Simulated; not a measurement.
# Simulated STM of Nb(110)-(rectangular two-atom cell)-Br, hollow site, part 3 of 3

Aim: Tersoff-Hamann images and vacuum spectra of Nb(110)-(rectangular two-atom cell)-Br, hollow site.

Plane-wave DFT, PBE-D3(BJ), built-in PAW (the session's first sound run).

So far, work function, upper face (eV): step 2 (relaxing the slab) 3.89; step 3 (band densities for the images) 3.88.

### 4. Another functional: hamiltonian.xc = "r2scan"

This step: plane-wave DFT, r2SCAN, built-in PAW; Tersoff-Hamann images, but for the change named below.

The geometry is kept and the functional is r2SCAN; other changes against the main runs: but for the change named below files, cutoff 420 → 500 and no dispersion term, which doesn't act on the electrons.

The input, input.yaml:

```yaml
crystal:
  lattice:
    - [4.6669047558, 0.0, 0.0]
    - [0.0, 3.3, 0.0]
    - [0.0, 0.0, 26.4232595255]
  atoms:
    - { symbol: Nb, position: [0.0, 0.0, 0.3216862776] }
    - { symbol: Nb, position: [0.5, 0.5, 0.3216862776] }
    - { symbol: Nb, position: [0.0, 0.5, 0.4099968199] }
    - { symbol: Nb, position: [0.5, 0.0, 0.4099968199] }
    - { symbol: Nb, position: [-0.0001870913, 0.0, 0.4958182847] }
    - { symbol: Nb, position: [0.4991427493, 0.5, 0.4973905295] }
    - { symbol: Nb, position: [0.0099644209, 0.5, 0.5834140209] }
    - { symbol: Nb, position: [0.4926033277, 0.0, 0.5819433547] }
    - { symbol: Br, position: [0.8880969035, 0.0, 0.6604644501] }
kpoints:
  mp_grid: { grid: [14, 18, 1] }
hamiltonian:
  xc: r2scan
scf:
  occupations: { method: fermi_dirac, width: 0.05 }
  convergence: { dr2_threshold: 1.0e-09 }
  n_extra_bands: 20
efield:
  axis: 3
  dipole_correction: true
  ramp_position: 0.97
  ramp_width: 0.06
output:
  band_densities: [{ e_range: [-0.7, 0] }, { e_range: [0, 0.7] }]
  write_potential: true
  write_density: true
  volumetric_format: npy
```

Run with:

```sh
$ dft run input.yaml --threads 4 --pin off --max-ram 6144MiB --backend cpu --events-out ev --progress --plain --runs-dir out
```

Numbers of over 12 decimals in the logs are rounded to 6 here.

What it wrote:

```text
[...]
Crystal: 9 atoms, lattice volume = 406.939 Å³
Basis set: ecut = 500 eV, 10337 PW (Γ), exchange–correlation on 144×100×800 points (64 copies of the dense FFT grid, shifted against one another)
Bands: 76, of which v1, the nominal top of the filled ones, is band 56 counted from 1 (55 counted from 0)
Symmetry: 2 space group operations
[...]
k-points: 80 of 252 (time reversal used)
[...]
SCF iter   1: F=—  HF=-39300.706843 eV  |F-HF|=—  |Δ(HF+E_count)|=         —  Δρ=1.08e-2  dr2=7.02e0  dr2_τ=1.57e-1  ethr=1.77e-3  p=0.014 e·Å  D=6.28e-3 V/Å  ΔV_dip=-0.17 eV  dr2_dipole=6.43e-1  V_vac-E_F(+/−)=4.62/4.79 eV  ⟨swp⟩=8.5  Hψ=28391  notcnv=0  defer=377
[...]
SCF iter  16: F=-39300.492883 eV  HF=-39300.492883 eV  |F-HF|=2.98e-10  |Δ(HF+E_count)|=  3.64e-11  Δρ=9.97e-8  dr2=2.59e-10  dr2_τ=5.38e-12  ethr=1.00e-12  p=0.061 e·Å  D=2.72e-2 V/Å  ΔV_dip=-0.72 eV  dr2_dipole=1.15e-11  V_vac-E_F(+/−)=3.94/4.66 eV  ⟨swp⟩=1.1  Hψ=12794  notcnv=0
SCF 1 converged in 16 iterations: F = -39300.492883 eV  dr2 = 2.59e-10
[...]
SCF converged after 16 iterations
an eigenvalue changed by more than its tolerance at an iteration that met the thresholds in force, so the SCF went on 2 times, its first undamped step at iteration 12: the last check found none over its tolerance
Free energy (F): -39300.492883 eV
[...]
Internal energy: -39300.411408 eV  (E = F + TS)
E sigma→0 (E₀):  -39300.452146 eV
Entropy (-TS):   -0.081475 eV (-9.053 meV/atom)
Fermi energy:    4.344196 eV
Dipole field:    D = 0.027154 V/Å  (p = 0.061066 e·Å, saw-weighted, corrected)
Work function:   Φ+ = 3.9416 eV   Φ− = 4.6591 eV
[...]
--- Band table (eV; the first three rows and the last of 80) ---
  k-point 0: bands = [... 52 lower, 4.3968, 4.4337, 4.5374, 4.6889, 5.0012, 5.3108, 5.8451, 6.2264, ... 16 higher]
  k-point 1: bands = [... 52 lower, 4.2813, 4.3763, 4.5054, 4.6638, 5.0536, 5.2748, 5.7713, 6.0679, ... 16 higher]
  k-point 2: bands = [... 52 lower, 4.0353, 4.1740, 4.4431, 4.6497, 5.0203, 5.2874, 5.5480, 5.7491, ... 16 higher]
  k-point 79: bands = [... 52 lower, 4.3666, 4.5876, 4.6411, 4.9218, 5.8198, 6.1393, 6.1715, 7.0482, ... 16 higher]
--- Band densities, each state counted as filled ---
  window                                       electrons  max residual (eV)  cut levels
  e_range: [-0.7, 0]                            8.206349             1.8e-6           0
  e_range: [0, 0.7]                             5.119048             4.1e-4           0
```

Run time: 4.4 min. Hardware: 4 threads of Intel Xeon Platinum 8259CL at 2.50GHz (Skylake/Cascade Lake), shared host; peak memory 3.9 GiB; 17 min of CPU time.

Numbers from this step:

- energy at zero smearing: -39300.4521 eV
- work function, upper face: 3.942 eV
- work function, lower face: 4.659 eV
- dipole along the normal: 0.06107 e·Å
- decay constant at -0.7 V: 1.201 Å⁻¹
- decay constant at +0.7 V: 1.062 Å⁻¹
- step between the vacuum levels: -0.7175 eV

Tip height over the top atom over a1 and a2. Constant current at the density 9.424e-06 e/Å^3, sample bias -0.7 V.

Ten even steps from '0' (2.75 Å) to '9' (3.17 Å):
```
986532112457899999
886532112457899999
876531112356789999
876431112356789999
876421012356788999
875421011346788998
765321001245678888
765320001245678888
764310001235677887
654310001234667777
654210001234567777
654210000234567777
654210000234567777
654210001234567777
654310001234667777
764310001235677887
765320001245678888
765321001245678888
875421011346788998
876421012356788999
876431112356789999
876531112356789999
886532112457899999
986532112457899999
986532112457899999
```
Columns: a1 from 0 to 0.944; rows upwards: a2 from 0 to 0.96.

Tip height over the top atom over a1 and a2. Constant current at the density 2.536e-05 e/Å^3, sample bias +0.7 V.

Values in Å, 12 rows by 16 columns, each cell a mean:
```
3.06 2.99 2.91 2.82 2.76 2.74 2.77 2.85 2.95 3.03 3.09 3.14 3.17 3.17 3.16 3.12
3.06 2.99 2.91 2.82 2.76 2.74 2.77 2.85 2.94 3.02 3.09 3.13 3.16 3.17 3.15 3.12
3.05 2.98 2.90 2.82 2.76 2.74 2.77 2.84 2.93 3.01 3.07 3.12 3.15 3.15 3.14 3.11
3.04 2.97 2.89 2.82 2.76 2.75 2.77 2.83 2.92 2.99 3.06 3.11 3.13 3.14 3.13 3.10
3.03 2.96 2.89 2.81 2.76 2.75 2.77 2.83 2.91 2.98 3.04 3.09 3.12 3.13 3.12 3.09
3.03 2.96 2.88 2.81 2.76 2.75 2.77 2.82 2.90 2.97 3.04 3.09 3.12 3.13 3.12 3.09
3.03 2.96 2.88 2.81 2.76 2.75 2.77 2.83 2.90 2.98 3.04 3.09 3.12 3.13 3.12 3.09
3.04 2.97 2.89 2.82 2.76 2.75 2.77 2.83 2.91 2.99 3.05 3.10 3.13 3.14 3.13 3.09
3.05 2.98 2.90 2.82 2.76 2.74 2.77 2.84 2.92 3.00 3.06 3.11 3.14 3.15 3.14 3.10
3.06 2.98 2.90 2.82 2.76 2.74 2.77 2.84 2.94 3.01 3.08 3.13 3.15 3.16 3.15 3.11
3.06 2.99 2.91 2.82 2.76 2.74 2.77 2.85 2.95 3.03 3.09 3.14 3.16 3.17 3.15 3.12
3.06 2.99 2.91 2.82 2.76 2.74 2.77 2.85 2.95 3.03 3.10 3.14 3.17 3.17 3.16 3.12
```
Columns: a1 from 0 to 0.944; rows upwards: a2 from 0 to 0.96.

The work function comes to 3.94 eV, +0.06 eV from the first level.

### 5. Another functional: hamiltonian.xc = "rpbe"

This step: plane-wave DFT, RPBE, built-in PAW; Tersoff-Hamann images, but for the change named below.

The geometry is kept and the functional is RPBE; other changes against the main runs: but for the change named below files and no dispersion term, which doesn't act on the electrons.

input.yaml: that of step 4 with these lines changed.

```diff
@@ -18,3 +18,3 @@
 hamiltonian:
-  xc: r2scan
+  xc: rpbe
 scf:
```

What it wrote:

```text
[...]
Crystal: 9 atoms, lattice volume = 406.939 Å³
Basis set: ecut = 420 eV, 8021 PW (Γ)
Bands: 76, of which v1, the nominal top of the filled ones, is band 56 counted from 1 (55 counted from 0)
Symmetry: 2 space group operations
[...]
k-points: 80 of 252 (time reversal used)
[...]
SCF iter   1: F=—  HF=-39261.792281 eV  |F-HF|=—  |Δ(HF+E_count)|=         —  Δρ=8.90e-3  dr2=6.67e0  ethr=1.77e-3  p=0.014 e·Å  D=6.28e-3 V/Å  ΔV_dip=-0.17 eV  dr2_dipole=7.47e-1  V_vac-E_F(+/−)=4.56/4.72 eV  ⟨swp⟩=8.2  Hψ=27564  notcnv=0  defer=298
[...]
SCF iter  10: F=-39261.574971 eV  HF=-39261.574971 eV  |F-HF|=7.71e-10  |Δ(HF+E_count)|=   4.87e-9  Δρ=3.65e-7  dr2=9.48e-10  ethr=1.00e-12  p=0.056 e·Å  D=2.49e-2 V/Å  ΔV_dip=-0.66 eV  dr2_dipole=4.76e-14  V_vac-E_F(+/−)=3.78/4.44 eV  ⟨swp⟩=13.2  Hψ=27747  notcnv=0
SCF 1 converged in 10 iterations: F = -39261.574971 eV  dr2 = 9.48e-10
[...]
SCF converged after 10 iterations
Free energy (F): -39261.574971 eV
[...]
Internal energy: -39261.489876 eV  (E = F + TS)
E sigma→0 (E₀):  -39261.532423 eV
Entropy (-TS):   -0.085095 eV (-9.455 meV/atom)
Fermi energy:    4.502818 eV
Dipole field:    D = 0.024909 V/Å  (p = 0.056017 e·Å, saw-weighted, corrected)
Work function:   Φ+ = 3.7809 eV   Φ− = 4.4391 eV
[...]
--- Band table (eV; the first three rows and the last of 80) ---
  k-point 0: bands = [... 52 lower, 4.5261, 4.5883, 4.6409, 4.7860, 5.0784, 5.4160, 5.9493, 6.2469, ... 16 higher]
  k-point 1: bands = [... 52 lower, 4.4254, 4.5330, 4.6089, 4.7579, 5.1329, 5.3822, 5.8603, 6.1419, ... 16 higher]
  k-point 2: bands = [... 52 lower, 4.1928, 4.3464, 4.5512, 4.7452, 5.1353, 5.3751, 5.6039, 5.8697, ... 16 higher]
  k-point 79: bands = [... 52 lower, 4.5486, 4.7764, 4.8312, 5.0767, 5.9635, 6.2929, 6.3268, 6.9902, ... 16 higher]
--- Band densities, each state counted as filled ---
  window                                       electrons  max residual (eV)  cut levels
  e_range: [-0.7, 0]                            8.611111             5.2e-6           0
  e_range: [0, 0.7]                             5.492063             4.1e-4           0
```

It took 86 s on 4 threads; peak memory 2.7 GiB.

Numbers from this step:

| Quantity | Value |
| --- | --- |
| energy at zero smearing | -39261.5324 eV |
| work function, upper face | 3.781 eV |
| work function, lower face | 4.439 eV |
| dipole along the normal | 0.05602 e·Å |
| decay constant at -0.7 V | 1.146 Å⁻¹ |
| decay constant at +0.7 V | 1.015 Å⁻¹ |
| step between the vacuum levels | -0.6582 eV |

Tip height over the top atom over a1 and a2. Constant current at the density 1.606e-05 e/Å^3, sample bias -0.7 V.

Values in Å, 22 rows by 16 columns, each cell a mean:
```
3.14 3.09 3.03 2.95 2.86 2.81 2.80 2.85 2.92 3.00 3.07 3.12 3.16 3.18 3.18 3.17
3.13 3.09 3.02 2.94 2.86 2.80 2.80 2.84 2.92 3.00 3.06 3.12 3.15 3.17 3.18 3.16
3.13 3.08 3.01 2.93 2.85 2.79 2.79 2.83 2.91 2.99 3.06 3.11 3.15 3.17 3.17 3.16
3.11 3.06 3.00 2.92 2.84 2.78 2.78 2.83 2.90 2.98 3.04 3.10 3.14 3.16 3.16 3.15
3.10 3.05 2.98 2.90 2.83 2.77 2.77 2.81 2.88 2.96 3.03 3.08 3.12 3.14 3.15 3.13
3.08 3.03 2.97 2.89 2.81 2.76 2.76 2.80 2.87 2.95 3.01 3.07 3.11 3.13 3.13 3.12
3.07 3.02 2.95 2.87 2.80 2.75 2.75 2.79 2.85 2.93 3.00 3.05 3.09 3.11 3.12 3.10
3.05 3.00 2.93 2.85 2.78 2.74 2.73 2.77 2.84 2.91 2.98 3.04 3.08 3.10 3.10 3.09
3.04 2.99 2.92 2.84 2.77 2.73 2.73 2.76 2.83 2.90 2.97 3.02 3.06 3.09 3.09 3.08
3.03 2.98 2.91 2.83 2.76 2.72 2.72 2.76 2.82 2.89 2.96 3.02 3.06 3.08 3.08 3.07
3.03 2.97 2.91 2.83 2.76 2.72 2.72 2.75 2.82 2.89 2.96 3.01 3.05 3.08 3.08 3.06
3.03 2.98 2.91 2.83 2.76 2.72 2.72 2.76 2.82 2.89 2.96 3.02 3.06 3.08 3.08 3.07
3.04 2.99 2.92 2.84 2.77 2.73 2.72 2.76 2.83 2.90 2.97 3.02 3.06 3.09 3.09 3.07
3.05 3.00 2.93 2.85 2.78 2.74 2.73 2.77 2.84 2.91 2.98 3.04 3.08 3.10 3.10 3.09
3.07 3.02 2.95 2.87 2.79 2.75 2.74 2.79 2.85 2.93 3.00 3.05 3.09 3.11 3.12 3.10
3.08 3.03 2.96 2.89 2.81 2.76 2.76 2.80 2.87 2.94 3.01 3.07 3.11 3.13 3.13 3.12
3.10 3.05 2.98 2.90 2.82 2.77 2.77 2.81 2.88 2.96 3.03 3.08 3.12 3.14 3.14 3.13
3.11 3.06 3.00 2.92 2.84 2.78 2.78 2.82 2.90 2.97 3.04 3.10 3.13 3.15 3.16 3.14
3.12 3.08 3.01 2.93 2.85 2.79 2.79 2.83 2.91 2.99 3.05 3.11 3.14 3.16 3.17 3.15
3.13 3.08 3.02 2.94 2.86 2.80 2.80 2.84 2.92 3.00 3.06 3.12 3.15 3.17 3.18 3.16
3.14 3.09 3.03 2.95 2.86 2.81 2.80 2.85 2.92 3.00 3.07 3.12 3.16 3.18 3.18 3.17
3.14 3.09 3.03 2.95 2.87 2.81 2.80 2.85 2.92 3.00 3.07 3.12 3.16 3.18 3.18 3.17
```
Columns: a1 from 0 to 0.938; rows upwards: a2 from 0 to 0.958.

Tip height over the top atom over a1 and a2. Constant current at the density 5.162e-05 e/Å^3, sample bias +0.7 V.

Values in Å, 22 rows by 16 columns, each cell a mean:
```
3.09 3.01 2.91 2.81 2.72 2.69 2.73 2.82 2.93 3.03 3.10 3.16 3.19 3.20 3.19 3.15
3.09 3.01 2.91 2.81 2.72 2.69 2.73 2.82 2.92 3.02 3.10 3.16 3.19 3.20 3.18 3.15
3.08 3.00 2.91 2.80 2.72 2.69 2.73 2.81 2.92 3.02 3.10 3.15 3.19 3.19 3.18 3.14
3.08 3.00 2.90 2.80 2.72 2.69 2.72 2.81 2.91 3.01 3.09 3.14 3.18 3.19 3.17 3.14
3.07 2.99 2.90 2.80 2.71 2.68 2.72 2.80 2.90 3.00 3.08 3.14 3.17 3.18 3.17 3.13
3.06 2.99 2.89 2.79 2.71 2.68 2.71 2.79 2.89 2.99 3.07 3.13 3.16 3.17 3.16 3.12
3.06 2.98 2.88 2.79 2.71 2.68 2.71 2.79 2.88 2.98 3.06 3.12 3.15 3.16 3.15 3.12
3.05 2.97 2.88 2.78 2.71 2.68 2.70 2.78 2.87 2.97 3.05 3.11 3.14 3.16 3.15 3.11
3.05 2.97 2.87 2.78 2.70 2.67 2.70 2.77 2.87 2.96 3.04 3.10 3.14 3.15 3.14 3.10
3.04 2.96 2.87 2.77 2.70 2.67 2.70 2.77 2.86 2.95 3.03 3.09 3.13 3.15 3.13 3.10
3.04 2.96 2.87 2.77 2.70 2.67 2.70 2.77 2.86 2.95 3.03 3.09 3.13 3.14 3.13 3.10
3.04 2.96 2.87 2.77 2.70 2.67 2.70 2.77 2.86 2.95 3.03 3.09 3.13 3.15 3.13 3.10
3.04 2.97 2.87 2.78 2.70 2.67 2.70 2.77 2.87 2.96 3.04 3.10 3.14 3.15 3.14 3.10
3.05 2.97 2.88 2.78 2.70 2.67 2.70 2.78 2.87 2.97 3.05 3.11 3.14 3.16 3.14 3.11
3.06 2.98 2.88 2.79 2.71 2.68 2.71 2.78 2.88 2.98 3.06 3.12 3.15 3.16 3.15 3.12
3.06 2.98 2.89 2.79 2.71 2.68 2.71 2.79 2.89 2.99 3.07 3.12 3.16 3.17 3.16 3.12
3.07 2.99 2.90 2.80 2.71 2.68 2.72 2.80 2.90 3.00 3.08 3.13 3.17 3.18 3.17 3.13
3.08 3.00 2.90 2.80 2.72 2.69 2.72 2.81 2.91 3.01 3.09 3.14 3.18 3.19 3.17 3.14
3.08 3.00 2.91 2.80 2.72 2.69 2.73 2.81 2.92 3.01 3.09 3.15 3.19 3.19 3.18 3.14
3.09 3.01 2.91 2.81 2.72 2.69 2.73 2.82 2.92 3.02 3.10 3.16 3.19 3.20 3.18 3.15
3.09 3.01 2.91 2.81 2.72 2.69 2.73 2.82 2.93 3.03 3.10 3.16 3.19 3.20 3.19 3.15
3.09 3.01 2.91 2.81 2.72 2.69 2.73 2.82 2.93 3.03 3.11 3.16 3.19 3.20 3.19 3.15
```
Columns: a1 from 0 to 0.938; rows upwards: a2 from 0 to 0.958.

The work function comes to 3.78 eV, -0.10 eV from the first level.

### 6. A changed input

This step: plane-wave DFT, PBE-D3(BJ), built-in PAW; Tersoff-Hamann images.

A run with a changed input: it repeats the earlier run that gave the images with kpoints.mp_grid.grid from [14, 18, 1] to [3, 5, 1]; its output block differs too.

input.yaml: that of step 5 with these lines changed.

```diff
@@ -16,5 +16,6 @@
 kpoints:
-  mp_grid: { grid: [14, 18, 1] }
+  mp_grid: { grid: [3, 5, 1] }
 hamiltonian:
-  xc: rpbe
+  xc: pbe
+  dispersion: d3bj
 scf:
```

What it wrote:

```text
[...]
Crystal: 9 atoms, lattice volume = 406.939 Å³
Basis set: ecut = 420 eV, 8021 PW (Γ)
Bands: 76, of which v1, the nominal top of the filled ones, is band 56 counted from 1 (55 counted from 0)
Symmetry: 2 space group operations
[...]
k-points: 6 of 15 (time reversal used)
[...]
SCF iter   1: F=—  HF=-39205.019696 eV  |F-HF|=—  |Δ(HF+E_count)|=         —  Δρ=9.38e-3  dr2=7.28e0  ethr=1.77e-3  p=0.014 e·Å  D=6.28e-3 V/Å  ΔV_dip=-0.17 eV  dr2_dipole=1.00e0  V_vac-E_F(+/−)=4.62/4.78 eV  ⟨swp⟩=8.3  Hψ=2088  notcnv=0  defer=17
[...]
SCF iter  11: F=-39204.798883 eV  HF=-39204.798883 eV  |F-HF|=2.69e-10  |Δ(HF+E_count)|=   2.58e-9  Δρ=1.40e-7  dr2=7.35e-11  ethr=1.00e-12  p=0.062 e·Å  D=2.76e-2 V/Å  ΔV_dip=-0.73 eV  dr2_dipole=6.99e-13  V_vac-E_F(+/−)=3.85/4.58 eV  ⟨swp⟩=14.0  Hψ=1606  notcnv=0
SCF 1 converged in 11 iterations: F = -39204.798883 eV  dr2 = 7.35e-11
[...]
SCF converged after 11 iterations
Free energy (F): -39204.798883 eV
[...]
Internal energy: -39204.708962 eV  (E = F + TS)
E sigma→0 (E₀):  -39204.753923 eV
Entropy (-TS):   -0.089921 eV (-9.991 meV/atom)
Fermi energy:    4.413722 eV
Dipole field:    D = 0.027594 V/Å  (p = 0.062055 e·Å, saw-weighted, corrected)
Work function:   Φ+ = 3.8489 eV   Φ− = 4.5780 eV
[...]
--- Band table (eV; the first three rows and the last of 6) ---
  k-point 0: bands = [... 52 lower, 4.4185, 4.4719, 4.5328, 4.6771, 4.9686, 5.2901, 5.8476, 6.1387, ... 16 higher]
  k-point 1: bands = [... 52 lower, 3.7657, 3.8553, 4.3367, 4.5783, 4.7406, 4.9690, 5.3637, 5.5273, ... 16 higher]
  k-point 2: bands = [... 52 lower, 3.6653, 3.8314, 3.9074, 4.0799, 4.2796, 4.6260, 4.7916, 4.8905, ... 16 higher]
  k-point 5: bands = [... 52 lower, 4.1224, 4.1651, 4.3322, 4.4794, 4.9980, 5.2785, 5.3667, 6.0640, ... 16 higher]
--- Band densities, each state counted as filled ---
  window                                       electrons  max residual (eV)  cut levels
  e_range: [-0.7, 0]                            8.666667             3.4e-6           0
  e_range: [0, 0.7]                             6.000000             4.9e-5           0
```

It took 7.4 s on 4 threads; peak memory 0.97 GiB; 27 s of CPU time.

```csv
quantity,this run,earlier run,difference
"work function, upper face (eV)",3.849,3.883,-0.034
"work function, lower face (eV)",4.578,4.570,0.0077
dipole along the normal (e·Å),0.06206,0.05850,0.0036
decay constant at -0.7 V (Å⁻¹),1.175,1.163,0.012
"corrugation at -0.7 V, setpoint from 3 Å (Å)",0.4970,0.4703,0.027
decay constant at +0.7 V (Å⁻¹),1.028,1.033,-0.0052
"corrugation at +0.7 V, setpoint from 3 Å (Å)",0.4955,0.5302,-0.035
```

What moves beyond 0.01 in its unit (for the dipole 0.5 % and 5e-5 e·Å, for corrugations under 0.1 Å a tenth of their size): dipole along the normal (+0.00356 e·Å), corrugation at +0.7 V, setpoint from 3 Å (-0.0347 Å), work function, upper face (-0.0341 eV), corrugation at -0.7 V, setpoint from 3 Å (+0.0267 Å) and decay constant at -0.7 V (+0.0121 Å⁻¹).

The change shows in the results, which are not taken further.

### 7. Varying the input

Another changed input: it repeats the earlier run that gave the images with total_charge to -1 and basis.ecutrho_ratio to 6; its output block differs too.

input.yaml: that of step 6 with these lines changed.

```diff
@@ -16,3 +16,3 @@
 kpoints:
-  mp_grid: { grid: [3, 5, 1] }
+  mp_grid: { grid: [14, 18, 1] }
 hamiltonian:
@@ -34 +34,4 @@
   volumetric_format: npy
+total_charge: -1
+basis:
+  ecutrho_ratio: 6
```

What it wrote:

```text
Error: efield: with total_charge ≠ 0 without external_charges — the saw-weighted dipole of a charged cell depends on the ramp position (the isolated-slab reference a dipole correction restores does not exist for a charged slab), so the field energy is ill-defined under the jellium convention; neutralise the cell or drop the efield: block, which crystal.periodic lets a charged slab do
```

The job ended after 0.03 s (4 threads; peak memory 0.044 GiB).

The input was rejected at the start.

The program's message: “Error: efield: with total_charge ≠ 0 without external_charges — the saw-weighted dipole of a charged cell depends on the ramp position (the isolated-slab reference a dipole correction restores does no …”

### 8. Outcome

* work function: 3.88 eV
* filled states, sample bias -0.2 V, setpoint the mean density at 3 Å: corrugation 0.36 Å, highest over Br
* filled states, sample bias -0.2 V, setpoint the mean density at 5 Å: corrugation 0.16 Å, highest over Br
* filled states, sample bias -0.7 V, setpoint the mean density at 3 Å: corrugation 0.47 Å, highest over Br
* filled states, sample bias -0.7 V, setpoint the mean density at 5 Å: corrugation 0.19 Å, highest over Br
* filled states, sample bias -1.5 V, setpoint the mean density at 3 Å: corrugation 0.59 Å, highest over Br
* filled states, sample bias -1.5 V, setpoint the mean density at 5 Å: corrugation 0.21 Å, highest over Br
* empty states, sample bias +0.2 V, setpoint the mean density at 3 Å: corrugation 0.40 Å, highest over Br
* empty states, sample bias +0.2 V, setpoint the mean density at 5 Å: corrugation 0.13 Å, highest over Br
* empty states, sample bias +0.7 V, setpoint the mean density at 3 Å: corrugation 0.53 Å, highest over Br
* empty states, sample bias +0.7 V, setpoint the mean density at 5 Å: corrugation 0.19 Å, highest over Br
* empty states, sample bias +1.5 V, setpoint the mean density at 3 Å: corrugation 0.59 Å, highest over Br
* empty states, sample bias +1.5 V, setpoint the mean density at 5 Å: corrugation 0.20 Å, highest over Br

In words: The bright spots lie over Br in the filled states and over Br in the empty states, with corrugations from 0.13 to 0.59 Å. Between 3 and 5 Å the density falls as exp(−2κz) with κ from 0.99 to 1.20 Å⁻¹, so the current drops by a factor of 7.2 to 11 per ångström. The Tersoff-Hamann model takes an s-wave tip and leaves out forces between tip and sample. The in-plane cell was held at the value typed in, not relaxed. Spin-orbit coupling is left out.

[Logs are printed without paths, hosts, clocks, repeated set-up lines and the standing remarks that a program may print on its own settings, such as how far it seeks lower states.]

[Hosts, paths, dates, database ids (printed as entryN), source tags and the programs' standing remarks are cut or masked in the printed files.]
